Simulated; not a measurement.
# Thickness series of a Mo/SiC/Mo junction, part 7 of 7

Wanted: T(E), the conductance and its decay constant for Mo/SiC/Mo. Both electrodes are Mo bcc(001); the barrier is SiC zinc blende(001) (C and C faces). In the first transport cell, after relaxation, the nearest pair of electrode and barrier is Mo–C at 2.11 Å, at a slant, at the lower face and Mo–C at 2.13 Å, at a slant, at the upper one. All share a net of side 3.097 Å, which strains the lower electrode by -1.7 % and the barrier by +0.0 %, against typed lattice constants near PBE's. The first steps treat the bulk electrodes alone.

PBE DFT, plane waves, PAW files (the session's first sound run).

So far. Step 12 (Conductance, atomic planes in the barrier 21, gap …): G = 2.9e9 S/m² (1/G = 339 Ω µm²), 0.39 times the step before of this kind. The largest error estimate is 73 %, from the mesh across the current. In the worse lead the potential repeats within 51 meV, which the program flags as too much for a lead, so G carries that doubt. Step 14 (Fit against thickness): From the end points alone, β = ln(5.54e+13 / 2.95e+09) / 17.51 Å = 9.84 / 17.51 Å = 0.56 Å⁻¹.

## Step 16: The same cell, other settings, 27 atoms

This step: PBE DFT, plane waves, PAW files; ballistic transmission by layer matching between semi-infinite leads; changed: output.transmission.e_range = [-3, 3], output.transmission.de = 0.1.

System of this step: Mo/SiC/Mo. The cell holds 27 atoms: 22 Mo, 3 C and 2 Si. Cell: a = 3.097 Å, b = 3.097 Å, c = 53.471 Å, α = 90.0°, β = 90.0°, γ = 90.0°. Regions: left electrode, 11 atoms (11 Mo); barrier, 5 atoms (3 C and 2 Si); right electrode, 11 atoms (11 Mo). Vacuum lies along c.

This run repeats an earlier one, its twin (the conductance run, 5 atomic planes between the electrodes), with two settings changed (output.transmission.e_range, output.transmission.de; files written aside). It is meant to test what the energy window and step decide. Where the input is shown as a difference, that is against the step before, not the twin.

File input.yaml:

```yaml
crystal:
  lattice:
    - [3.097, 0.0, 0.0]
    - [0.0, 3.097, 0.0]
    - [0.0, 0.0, 53.4710762776]
  atoms:
    - { symbol: Mo, position: [0.0, 0.0, 0.1309118964] }
    - { symbol: Mo, position: [0.5, 0.5, 0.1608929523] }
    - { symbol: Mo, position: [0.0, 0.0, 0.1908740081] }
    - { symbol: Mo, position: [0.5, 0.5, 0.220855064] }
    - { symbol: Mo, position: [0.0, 0.0, 0.2508361198] }
    - { symbol: Mo, position: [0.5, 0.5, 0.2808171757] }
    - { symbol: Mo, position: [0.0, 0.0, 0.3107982315] }
    - { symbol: Mo, position: [0.5, 0.5, 0.3407792874] }
    - { symbol: Mo, position: [0.0, 0.0, 0.3707603432] }
    - { symbol: Mo, position: [0.5, 0.5, 0.4007413991] }
    - { symbol: Mo, position: [0.0, 0.0, 0.4316375473] }
    - { symbol: C, position: [0.5, 0.0, 0.4584406259] }
    - { symbol: Si, position: [0.5, 0.5, 0.4783360857] }
    - { symbol: C, position: [0.0, 0.5, 0.4992761537] }
    - { symbol: Si, position: [0.0, 0.0, 0.5194552201] }
    - { symbol: C, position: [0.5, 0.0, 0.5408745729] }
    - { symbol: Mo, position: [0.0, 0.0, 0.5682266384] }
    - { symbol: Mo, position: [0.5, 0.5, 0.5992586009] }
    - { symbol: Mo, position: [0.0, 0.0, 0.6292396568] }
    - { symbol: Mo, position: [0.5, 0.5, 0.6592207126] }
    - { symbol: Mo, position: [0.0, 0.0, 0.6892017685] }
    - { symbol: Mo, position: [0.5, 0.5, 0.7191828243] }
    - { symbol: Mo, position: [0.0, 0.0, 0.7491638802] }
    - { symbol: Mo, position: [0.5, 0.5, 0.779144936] }
    - { symbol: Mo, position: [0.0, 0.0, 0.8091259919] }
    - { symbol: Mo, position: [0.5, 0.5, 0.8391070477] }
    - { symbol: Mo, position: [0.0, 0.0, 0.8690881036] }
kpoints:
  mp_grid: { grid: [10, 10, 1] }
scf:
  occupations: { method: fermi_dirac, width: 0.1 }
  max_iter: 150
hamiltonian:
  xc: pbe
output:
  transmission:
    kmesh: [26, 26]
    e_range: [-3, 3]
    de: 0.1
    leads: [[4, 5], [21, 22]]
```

Command:

```console
$ dft run input.yaml --threads 4 --pin off --max-ram 12288MiB --backend cpu --events-out ev --progress --plain --runs-dir out
```

Numbers of over 12 decimals in the logs are rounded to 6 here.

What it wrote:

```text
Engine: dft, aarch64-unknown-linux-gnu
Pseudopotentials: kind: paw
Pseudopotential: Mo, paw, valence charge 14, recommended cutoff 420 eV (normal), Mo.paw
Pseudopotential: C, paw, valence charge 4, recommended cutoff 420 eV (normal), C.paw
Pseudopotential: Si, paw, valence charge 4, recommended cutoff 420 eV (normal), Si.paw
Functional definition: PBE
  parameter kappa = 0.804
  parameter beta = 0.066725
  exchange = pbe_x(kappa = kappa, mu = beta*pi^2/3)
  correlation = pbe_c(beta = beta)
Crystal: 27 atoms, lattice volume = 512.863 Å³
Basis set: ecut = 420 eV, 10107 PW (Γ)
Bands: 197, of which v1, the nominal top of the filled ones, is band 164 counted from 1 (163 counted from 0)
Symmetry: 4 space group operations
Space group: Pmm2 (ITA 25), of the structure as read, at distance tolerance 8.0e-5 Å
k-points: 36 of 100
Non-local potential: Mo, projectors of the file, l = 0: 3, l = 1: 2, l = 2: 2, l = 3: 1
Non-local potential: C, projectors of the file, l = 0: 2, l = 1: 2, l = 2: 1
Non-local potential: Si, projectors of the file, l = 0: 2, l = 1: 2, l = 2: 2
PAW form: soft (Blöchl's): semilocal exchange-correlation on the pseudo side does not see the compensation charge
PAW one-centre angular grid: Mo, 590 points (default); XC on 64 Gauss nodes
PAW one-centre angular grid: C, 110 points (default); XC on 64 Gauss nodes
PAW one-centre angular grid: Si, 110 points (default); XC on 64 Gauss nodes
Initial density: superposition of atomic densities (neutral atoms: chi_scale 0, normalization atom), corrected by the library's trained network
Initial wavefunctions: pseudopotential atomic-orbital guess
Functional: x = pbe(κ = 0.804, μ = 0.219515), c = pbe(β = 0.066725)
SCF iter   1: F=—  HF=-111051.100814 eV  |F-HF|=—  |Δ(HF+E_count)|=         —  Δρ=1.60e-2  dr2=1.14e2  ethr=1.77e-3  ⟨swp⟩=8.1  Hψ=30124  notcnv=0
preconditioner: auto → LDOS  [metal: Δε(μ)=0.003 eV  Ē_g=4.740 eV  σ=0.100 eV  W_gap=0.01  n_scr=142 (ndim 8)  ℏωp=20.2 eV  f_vac=0.205  D(μ)=16.78/eV (n_scr^D=132)  β→1.0]
SCF iter   2: F=—  HF=-111050.343309 eV  |F-HF|=—  |Δ(HF+E_count)|=   7.58e-1  Δρ=6.70e-3  dr2=3.16e0  ethr=1.77e-3  ⟨swp⟩=2.2  Hψ=9179  notcnv=0  defer=1
SCF iter   3: F=—  HF=-111050.288092 eV  |F-HF|=—  |Δ(HF+E_count)|=   5.52e-2  Δρ=2.97e-3  dr2=1.04e-1  ethr=9.62e-4  ⟨swp⟩=2.0  Hψ=8851  notcnv=0
SCF iter   4: F=—  HF=-111050.274955 eV  |F-HF|=—  |Δ(HF+E_count)|=   1.31e-2  Δρ=8.64e-4  dr2=9.02e-3  ethr=3.17e-5  ⟨swp⟩=2.6  Hψ=10984  notcnv=0
SCF iter   5: F=—  HF=-111050.274304 eV  |F-HF|=—  |Δ(HF+E_count)|=   6.52e-4  Δρ=1.47e-4  dr2=4.12e-4  ethr=2.75e-6  ⟨swp⟩=2.5  Hψ=9760  notcnv=0
SCF iter   6: F=—  HF=-111050.274360 eV  |F-HF|=—  |Δ(HF+E_count)|=   5.66e-5  Δρ=6.12e-5  dr2=8.02e-5  ethr=1.26e-7  ⟨swp⟩=2.2  Hψ=9537  notcnv=0
SCF iter   7: F=—  HF=-111050.274723 eV  |F-HF|=—  |Δ(HF+E_count)|=   3.63e-4  Δρ=2.11e-5  dr2=1.15e-5  ethr=2.45e-8  ⟨swp⟩=2.1  Hψ=9089  notcnv=0
SCF iter   8: F=—  HF=-111050.274725 eV  |F-HF|=—  |Δ(HF+E_count)|=   1.70e-6  Δρ=7.05e-6  dr2=5.71e-7  ethr=3.50e-9  ⟨swp⟩=2.1  Hψ=9391  notcnv=0
SCF iter   9: F=—  HF=-111050.274725 eV  |F-HF|=—  |Δ(HF+E_count)|=   1.87e-7  Δρ=2.78e-6  dr2=1.23e-7  ethr=3.05e-11  ⟨swp⟩=8.1  Hψ=20678  notcnv=0
SCF iter  10: F=-111050.274725 eV  HF=-111050.274725 eV  |F-HF|=2.03e-8  |Δ(HF+E_count)|=   1.39e-8  Δρ=1.38e-6  dr2=3.76e-8  ethr=3.05e-11  ⟨swp⟩=2.1  Hψ=12574  notcnv=0
SCF 1 converged in 10 iterations: F = -111050.274725 eV  dr2 = 3.76e-8
[...]
transmission: 1216 of 12152 steps passed
WARN: the run was ended behind the SCF: a stop after 1559 completed steps of the transmission. The result of record stands; what else was asked for is given out only as far as it was finished by then, or is formed of that. The run will not end as completed
SCF converged after 10 iterations
Free energy (F): -111050.274725 eV
Harris-Foulkes:  -111050.274725 eV  (|F-HF|=2.03e-8)
Internal energy: -111049.679086 eV  (E = F + TS)
E sigma→0 (E₀):  -111049.976905 eV
Entropy (-TS):   -0.595639 eV (-22.061 meV/atom)
Fermi energy:    14.162245 eV
--- Per-component energies (eV) ---
  E_band       = -3161.314458
  E_kinetic    = 10057.399946
  E_local      = -401406.295356  (includes V_loc(G=0)·N_el)
  E_nonlocal   = 3274.851880
  E_hartree    = 196708.329312
  E_xc         = -4291.935175
  E_vxc        = -5311.312234  (∫ρ·V_xc dr)
  E_paw        = -71751.486163  (= ΣΔE_a)
  E_vpaw       = -3192.596888  (= ΣTr[D̂ρ^β])
  E_aug_tail   = 0.001010  (compensation charges beyond the density's cutoff)
  E_ewald      = 156359.455460
  E_smearing   = -0.595639  (= −TS)
  E_closure    = 0.000000  (closes the sum)
  Σ components = -111050.274725   (vs F -111050.274725, Δ=0.00e0)
--- Band table (eV; the first three rows and the last of 36) ---
  k-point 0: bands = [... 160 lower, 13.7028, 13.7652, 13.7873, 13.9907, 14.0356, 14.0367, 14.1119, 14.1169, ... 29 higher]
  k-point 1: bands = [... 160 lower, 13.8535, 13.8660, 13.9954, 14.0225, 14.0303, 14.1633, 14.1877, 14.2539, ... 29 higher]
  k-point 2: bands = [... 160 lower, 13.9993, 14.0222, 14.1282, 14.1384, 14.2693, 14.3843, 14.4072, 14.4141, ... 29 higher]
  k-point 35: bands = [... 160 lower, 15.4482, 15.5140, 15.8316, 15.8324, 15.8671, 16.2752, 16.2766, 16.2851, ... 29 higher]
Error: SIGTERM received: cancelled by the caller after 1559 completed steps of the transmission, in an analysis behind the self-consistent cycle: that cycle's result was reported, and what else the deck asks for behind it is given out only as far as it was finished by then, or is formed of that: a resume of the run directory makes the rest
```

Wall time 4 min (4 threads of Arm Neoverse V2, shared host); peak memory 3.7 GiB.

The run was cut off at the time limit after its SCF cycle had converged; no result of it is taken.

The program's message: “Error: SIGTERM received: cancelled by the caller after 1559 completed steps of the transmission, in an analysis behind the self-consistent cycle: that cycle's result was reported, and what else the de …”

## Step 17: Results

```json
{"1/G at 7.3 Å gap": "0.0181 Ω um²", "1/G at 24.8 Å gap": "339 Ω um²", "decay constant β": "0.56 Å⁻¹"}
```

A fit of ln G against d gives β = 0.56 Å⁻¹, and step by step the slopes are 0.67, 0.59, 0.63, 0.55, 0.60, 0.51 and 0.43 Å⁻¹. They differ by more than a fifth, so the fit is an average; how much of this is a real bend and how much error of the runs wasn't traced. At the Fermi level the layers of the barrier in the wide-window run (9 planes) hold from 0.011 to 0.36 states an eV and atom. For band edges and narrow resonances between the energies solved the program's estimate reaches 152 %, so such features can't be ruled out. The program's largest other error estimate on these conductances is 73 %, from the mesh across the current, in the run that gave 2.9e9 S/m². In 8 of these 8 runs a lead's potential steps by more than 25 meV, which the program flags as too much. No spin-orbit coupling, phonons, disorder or image charges enter; the interfaces are ordered, one cell wide and lattice-matched by strain. Semilocal gaps are too small, which can bring a band edge of the barrier nearer to the Fermi level than it is.

[Logs are printed without paths, hosts, clocks, repeated set-up lines and the standing remarks that a program may print on its own settings, such as how far it seeks lower states.]

[Hosts, paths, dates, database ids (printed as entryN), source tags and the programs' standing remarks are cut or masked in the printed files.]
